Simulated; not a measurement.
# Simulated STM of Mo2CCl2 MXene, 2 layers, AB, part 3 of 3

What would an STM show on Mo2CCl2 MXene, 2 layers, AB at several biases?

Plane-wave DFT, LDA, built-in PAW (the session's first sound run).

So far. Step 2 (Relaxation): The lattice constant a goes from 3.025 to 3.297 Å.

## 3. Images and spectra (continued)

Level of this step: plane-wave DFT, LDA, built-in PAW; Tersoff-Hamann images.

Band density in the ca plane at fractional y = 0.667, with atoms of Cl and Mo and C within 0.2 Å of it.

Ten steps, logarithmic in the rise over the least value, from '0' (0.00 Å⁻³) to '9' (0.47 Å⁻³), each cell a mean:
```
55542244321011344323687777753344421000000000
44432344421111344423688778852344421000000000
66653234321011234334677667763233321000000000
78875322211001222224565555653222211000000000
89997531100001111123445665443111110000000000
99999631000000110012344764432100110000000000
99998631000001111013445765432101110000000000
89986422110001121124555665543112211000000000
67764233221001233224666556654233321000000000
```
Columns run along c (16.0 Å, from fractional 0.37 to 0.88 of the cell), rows up along a (3.3 Å). Atoms in or near the plane, at fractional coordinates: Mo at (0.39, 0.33), C at (0.64, 0.33).

By hand: a state at energy E under a flat barrier decays with κ = 0.512 √(barrier in eV) Å⁻¹. For the window at +0.8 V the mean barrier is 4.49 − (+0.40) = 4.09 eV, so κ = 1.04 Å⁻¹ for states at the zone centre; the fit gives 1.18 Å⁻¹. It is larger, as for states with momentum along the surface, which decay faster.

Over the biases and setpoints the corrugation runs from 0.030 to 0.32 Å.

## 4. Varying the input

A run with a changed input: it repeats the earlier run that gave the images with kpoints.mp_grid.grid from [24, 24, 1] to [6, 6, 1]; its output block differs too.

input.yaml reads:

```yaml
crystal:
  lattice:
    - [3.2970034931, 0.0, 0.0]
    - [-1.6485017466, 2.8552887814, 0.0]
    - [0.0, 0.0, 31.0376206245]
  atoms:
    - { symbol: Cl, position: [0.3333333333, 0.6666666667, 0.2738611991] }
    - { symbol: Mo, position: [0.6666666667, 0.3333333333, 0.3296425821] }
    - { symbol: C, position: [0.0, 0.0, 0.3594421551] }
    - { symbol: Mo, position: [0.3333333333, 0.6666666667, 0.3893071105] }
    - { symbol: Cl, position: [0.6666666667, 0.3333333333, 0.4450944476] }
    - { symbol: Cl, position: [0.6666666667, 0.3333333333, 0.5549055524] }
    - { symbol: Mo, position: [0.0, 0.0, 0.6106928895] }
    - { symbol: C, position: [0.3333333333, 0.6666666667, 0.6405578449] }
    - { symbol: Mo, position: [0.6666666667, 0.3333333333, 0.6703574179] }
    - { symbol: Cl, position: [0.0, 0.0, 0.7261388009] }
kpoints:
  mp_grid: { grid: [6, 6, 1] }
hamiltonian:
  xc: lda
scf:
  occupations: { method: fermi_dirac, width: 0.05 }
  convergence: { dr2_threshold: 1.0e-09 }
  n_extra_bands: 18
efield:
  axis: 3
  dipole_correction: true
  ramp_position: 0.97
  ramp_width: 0.06
output:
  band_densities: [{ e_range: [-2.0, 0] }, { e_range: [0, 2.0] }]
  write_potential: true
  write_density: true
  volumetric_format: npy
```

Launch:

```console
> dft run input.yaml --threads 2 --pin off --max-ram 3072MiB --backend cpu --events-out ev --progress --plain --runs-dir out
```

Numbers of over 12 decimals in the logs are rounded to 6 here.

Log:

```text
[...]
Crystal: 10 atoms, lattice volume = 292.185 Å³
Basis set: ecut = 420 eV, 5827 PW (Γ)
Bands: 64, of which v1, the nominal top of the filled ones, is band 46 counted from 1 (45 counted from 0)
Symmetry: 6 space group operations
k-points: 7 of 36 (time reversal used)
[...]
SCF iter   1: F=—  HF=-24038.680514 eV  |F-HF|=—  |Δ(HF+E_count)|=         —  Δρ=1.33e-2  dr2=1.57e0  ethr=1.77e-3  p=0.000 e·Å  D=1.59e-13 V/Å  ΔV_dip=-0.00 eV  dr2_dipole=2.42e-7  V_vac-E_F(+/−)=5.84/5.84 eV  ⟨swp⟩=8.1  Hψ=2267  notcnv=0  defer=19
[...]
SCF iter  10: F=-24038.439925 eV  HF=-24038.439925 eV  |F-HF|=1.09e-11  |Δ(HF+E_count)|=   1.13e-9  Δρ=1.53e-7  dr2=8.34e-11  ethr=1.09e-12  p=-0.000 e·Å  D=-1.87e-8 V/Å  ΔV_dip=0.00 eV  dr2_dipole=1.20e-12  V_vac-E_F(+/−)=4.47/4.47 eV  ⟨swp⟩=14.1  Hψ=1670  notcnv=0
SCF 1 converged in 10 iterations: F = -24038.439925 eV  dr2 = 8.34e-11
[...]
SCF converged after 10 iterations
Free energy (F): -24038.439925 eV
[...]
Internal energy: -24038.399470 eV  (E = F + TS)
E sigma→0 (E₀):  -24038.419698 eV
Entropy (-TS):   -0.040455 eV (-4.045 meV/atom)
Fermi energy:    4.857076 eV
Dipole field:    D = 0.000001 V/Å  (p = 0.000002 e·Å, saw-weighted, corrected)
Work function:   Φ+ = 4.4731 eV   Φ− = 4.4732 eV
[...]
--- Band table (eV; the first three rows and the last of 7) ---
  k-point 0: bands = [... 42 lower, 1.6999, 1.6999, 4.6539, 4.6627, 5.3811, 5.3811, 5.4036, 5.4036, ... 14 higher]
  k-point 1: bands = [... 42 lower, 2.4859, 2.4993, 4.3793, 4.4152, 4.8735, 4.9816, 5.4107, 5.4346, ... 14 higher]
  k-point 2: bands = [... 42 lower, 3.4096, 3.4193, 4.1922, 4.3061, 5.2912, 5.4062, 5.4593, 5.4763, ... 14 higher]
  k-point 6: bands = [... 42 lower, 3.0770, 3.1594, 3.1594, 3.2369, 5.8179, 5.8532, 5.8532, 5.8903, ... 14 higher]
--- Band densities, each state counted as filled ---
  window                                       electrons  max residual (eV)  cut levels
  e_range: [-2, 0]                              6.777778             6.4e-6           0
  e_range: [0, 2]                              14.055556             2.7e-4           0
```

Run time: 13 s. Hardware: 2 threads of AMD EPYC 7R43, shared host; peak memory 0.61 GiB; 25 s of CPU time.

```tsv
quantity	this run	earlier run	difference
work function, upper face (eV)	4.473	4.493	-0.020
decay constant at -2 V (Å⁻¹)	1.311	1.307	0.0033
corrugation at -2 V, setpoint from 2.5 Å (Å)	0.3055	0.2716	0.034
decay constant at +2 V (Å⁻¹)	1.178	1.147	0.031
corrugation at +2 V, setpoint from 2.5 Å (Å)	0.1551	0.1669	-0.012
```

What moves beyond 0.01 in its unit (for the dipole 0.5 % and 5e-5 e·Å, for corrugations under 0.1 Å a tenth of their size): corrugation at -2 V, setpoint from 2.5 Å (+0.0339 Å), decay constant at +2 V (+0.031 Å⁻¹), work function, upper face (-0.02 eV) and corrugation at +2 V, setpoint from 2.5 Å (-0.0118 Å).

The change shows in the results, which are not taken further.

## 5. The same run with other settings: efield.amplitude = 0.3

Another changed input: it repeats the earlier run that gave the images with efield.amplitude to 0.3; its output block differs too.

Edit input.yaml of step 4 so:

```diff
@@ -17,3 +17,3 @@
 kpoints:
-  mp_grid: { grid: [6, 6, 1] }
+  mp_grid: { grid: [24, 24, 1] }
 hamiltonian:
@@ -29,2 +29,3 @@
   ramp_width: 0.06
+  amplitude: 0.3
 output:
```

Log:

```text
[...]
Crystal: 10 atoms, lattice volume = 292.185 Å³
Basis set: ecut = 420 eV, 5827 PW (Γ)
Bands: 64, of which v1, the nominal top of the filled ones, is band 46 counted from 1 (45 counted from 0)
Symmetry: 6 space group operations
k-points: 61 of 576 (time reversal used)
[...]
SCF iter   1: F=—  HF=-24049.375645 eV  |F-HF|=—  |Δ(HF+E_count)|=         —  Δρ=9.44e-2  dr2=4.39e1  ethr=3.10e-3  p=0.249 e·Å  D=1.54e-1 V/Å  ΔV_dip=-4.79 eV  dr2_dipole=3.71e-3  V_vac-E_F(+/−)=7.54/3.77 eV  ⟨swp⟩=9.3  Hψ=20812  notcnv=0  defer=94
[...]
SCF iter  12: F=-24038.512700 eV  HF=-24038.512700 eV  |F-HF|=4.37e-11  |Δ(HF+E_count)|=  4.73e-11  Δρ=9.55e-8  dr2=3.82e-11  ethr=1.09e-12  p=0.244 e·Å  D=1.51e-1 V/Å  ΔV_dip=-4.69 eV  dr2_dipole=8.05e-12  V_vac-E_F(+/−)=6.34/2.47 eV  ⟨swp⟩=16.7  Hψ=15326  notcnv=0
SCF 1 converged in 12 iterations: F = -24038.512700 eV  dr2 = 3.82e-11
[...]
SCF converged after 12 iterations
Free energy (F): -24038.512700 eV
[...]
Internal energy: -24038.478268 eV  (E = F + TS)
E sigma→0 (E₀):  -24038.495484 eV
Entropy (-TS):   -0.034433 eV (-3.443 meV/atom)
Fermi energy:    4.838132 eV
Dipole field:    D = 0.150959 V/Å  (p = 0.243755 e·Å, saw-weighted, corrected)
Work function:   not extracted (applied field tilts the vacuum); planar V_es + V_field profile in the machine report
[...]
--- Band table (eV; the first three rows and the last of 61) ---
  k-point 0: bands = [... 42 lower, 1.6926, 1.6926, 4.6422, 4.6559, 5.3679, 5.3679, 5.3965, 5.3965, ... 14 higher]
  k-point 1: bands = [... 42 lower, 1.8647, 1.8917, 4.6290, 4.6430, 5.2850, 5.3181, 5.3706, 5.3993, ... 14 higher]
  k-point 2: bands = [... 42 lower, 2.0672, 2.0934, 4.5809, 4.5964, 5.1219, 5.1746, 5.3779, 5.4068, ... 14 higher]
  k-point 60: bands = [... 42 lower, 3.0680, 3.1382, 3.1635, 3.2282, 5.8074, 5.8369, 5.8490, 5.8801, ... 14 higher]
--- Band densities, each state counted as filled ---
  window                                       electrons  max residual (eV)  cut levels
  e_range: [-2, 0]                              6.538194             4.3e-6           0
  e_range: [0, 2]                              14.472222             4.9e-4           0
```

Elapsed: 2.2 min, on 2 threads; peak memory 1.4 GiB.

This step gave:

```yaml
energy_at_zero_smearing: -24038.4955 eV
dipole_along_the_normal: 0.2438 e·Å
decay_constant_at_minus_2_v: 1.422 Å⁻¹
decay_constant_at_plus_2_v: 1.280 Å⁻¹
```

Tip height over the top atom over a1 and a2. Constant current at the density 8.360e-05 e/Å^3, sample bias -2 V.

Ten even steps from '0' (2.35 Å) to '9' (2.63 Å):
```
999887655433334556788999
999877654333334567789999
988776544333344567788999
887765543333345567788888
777655443333445567778888
766554433333445566777777
655444333333444556666666
554433333333344555555555
443333333333334444444444
333333333333333333333333
333333333333333322222233
333334443333322221112222
333444444333221111111122
344455544433211000001123
455555555433210000001233
556666655432210000012234
667777665432110000112345
777777765432110001123456
788887765432110011234567
889888765432211122345678
999988765432211223456788
999988765433222334567889
999988765433223345678899
999987765433333456778999
```
Columns: a1 from 0 to 0.958; rows upwards: a2 from 0 to 0.958.

Tip height over the top atom over a1 and a2. Constant current at the density 3.561e-04 e/Å^3, sample bias +2 V.

Values in Å, 12 rows by 16 columns, each cell a mean:
```
2.59 2.58 2.56 2.54 2.52 2.49 2.47 2.46 2.46 2.48 2.50 2.53 2.55 2.57 2.58 2.59
2.57 2.56 2.54 2.52 2.49 2.47 2.46 2.45 2.47 2.48 2.51 2.53 2.55 2.57 2.57 2.58
2.54 2.53 2.51 2.49 2.47 2.45 2.45 2.45 2.47 2.49 2.51 2.53 2.54 2.55 2.55 2.55
2.51 2.49 2.48 2.46 2.45 2.44 2.44 2.45 2.47 2.48 2.50 2.51 2.52 2.53 2.52 2.52
2.47 2.47 2.46 2.45 2.44 2.44 2.45 2.45 2.46 2.47 2.48 2.49 2.49 2.49 2.49 2.48
2.46 2.46 2.46 2.46 2.46 2.46 2.46 2.46 2.46 2.46 2.46 2.46 2.46 2.46 2.46 2.46
2.47 2.47 2.48 2.48 2.48 2.48 2.47 2.46 2.45 2.44 2.44 2.43 2.43 2.44 2.45 2.46
2.50 2.51 2.51 2.51 2.51 2.50 2.48 2.47 2.45 2.43 2.42 2.42 2.43 2.44 2.46 2.48
2.53 2.54 2.54 2.54 2.53 2.51 2.49 2.47 2.45 2.43 2.42 2.43 2.45 2.47 2.49 2.51
2.56 2.57 2.57 2.56 2.54 2.52 2.49 2.47 2.45 2.44 2.44 2.45 2.48 2.50 2.53 2.55
2.58 2.58 2.58 2.56 2.54 2.52 2.49 2.47 2.45 2.45 2.46 2.48 2.51 2.54 2.56 2.57
2.59 2.59 2.58 2.56 2.53 2.51 2.48 2.46 2.46 2.46 2.48 2.51 2.54 2.56 2.58 2.59
```
Columns: a1 from 0 to 0.958; rows upwards: a2 from 0 to 0.958.

```tsv
quantity	this run	earlier run	difference
dipole along the normal (e·Å)	0.2438	2.26e-6	0.24
decay constant at -2 V (Å⁻¹)	1.422	1.307	0.11
corrugation at -2 V, setpoint from 2.5 Å (Å)	0.2762	0.2716	0.0046
decay constant at +2 V (Å⁻¹)	1.280	1.147	0.13
corrugation at +2 V, setpoint from 2.5 Å (Å)	0.1722	0.1669	0.0052
```

The applied field differs between the two, so the dipoles differ in any case.

Besides the dipole, what moves beyond 0.01 in its unit (for the dipole 0.5 % and 5e-5 e·Å, for corrugations under 0.1 Å a tenth of their size): decay constant at +2 V (+0.133 Å⁻¹) and decay constant at -2 V (+0.114 Å⁻¹).

## 6. Summary of results

| Property | Result |
| --- | --- |
| work function | 4.49 eV |
| filled states, sample bias -0.8 V, setpoint the mean density at 2.5 Å | corrugation 0.20 Å, highest over Cl |
| filled states, sample bias -0.8 V, setpoint the mean density at 4 Å | corrugation 0.043 Å, highest over Cl |
| filled states, sample bias -2 V, setpoint the mean density at 2.5 Å | corrugation 0.27 Å, highest over Cl |
| filled states, sample bias -2 V, setpoint the mean density at 4 Å | corrugation 0.064 Å, highest over Cl |
| filled states, sample bias -3 V, setpoint the mean density at 2.5 Å | corrugation 0.32 Å, highest over Cl |
| filled states, sample bias -3 V, setpoint the mean density at 4 Å | corrugation 0.081 Å, highest over Cl |
| empty states, sample bias +0.8 V, setpoint the mean density at 2.5 Å | corrugation 0.17 Å, highest over Cl |
| empty states, sample bias +0.8 V, setpoint the mean density at 4 Å | corrugation 0.030 Å, highest over Cl |
| empty states, sample bias +2 V, setpoint the mean density at 2.5 Å | corrugation 0.17 Å, highest over Cl |
| empty states, sample bias +2 V, setpoint the mean density at 4 Å | corrugation 0.052 Å, highest over Cl |
| empty states, sample bias +3 V, setpoint the mean density at 2.5 Å | corrugation 0.29 Å, highest over Cl |
| empty states, sample bias +3 V, setpoint the mean density at 4 Å | corrugation 0.12 Å, highest over Cl |

The bright spots lie over Cl in the filled states and over Cl in the empty states, with corrugations from 0.030 to 0.32 Å. Between 3 and 5 Å the density falls as exp(−2κz) with κ from 1.03 to 1.34 Å⁻¹, so the current drops by a factor of 7.8 to 15 per ångström. The Tersoff-Hamann model takes an s-wave tip and leaves out forces between tip and sample. Images nearer than 3 Å are at the edge of what it can describe. The main runs have no spin polarisation; a magnetic state could lie lower and would change these results. Spin-orbit coupling is left out, which matters for the bands of elements this heavy. The MXene's terminations sit over the metal atoms of its far layer; the site over carbon or nitrogen, which some compounds prefer, was not run.

[Logs are printed without paths, hosts, clocks, repeated set-up lines and the standing remarks that a program may print on its own settings, such as how far it seeks lower states.]

[Hosts, paths, dates, database ids (printed as entryN), source tags and the programs' standing remarks are cut or masked in the printed files.]
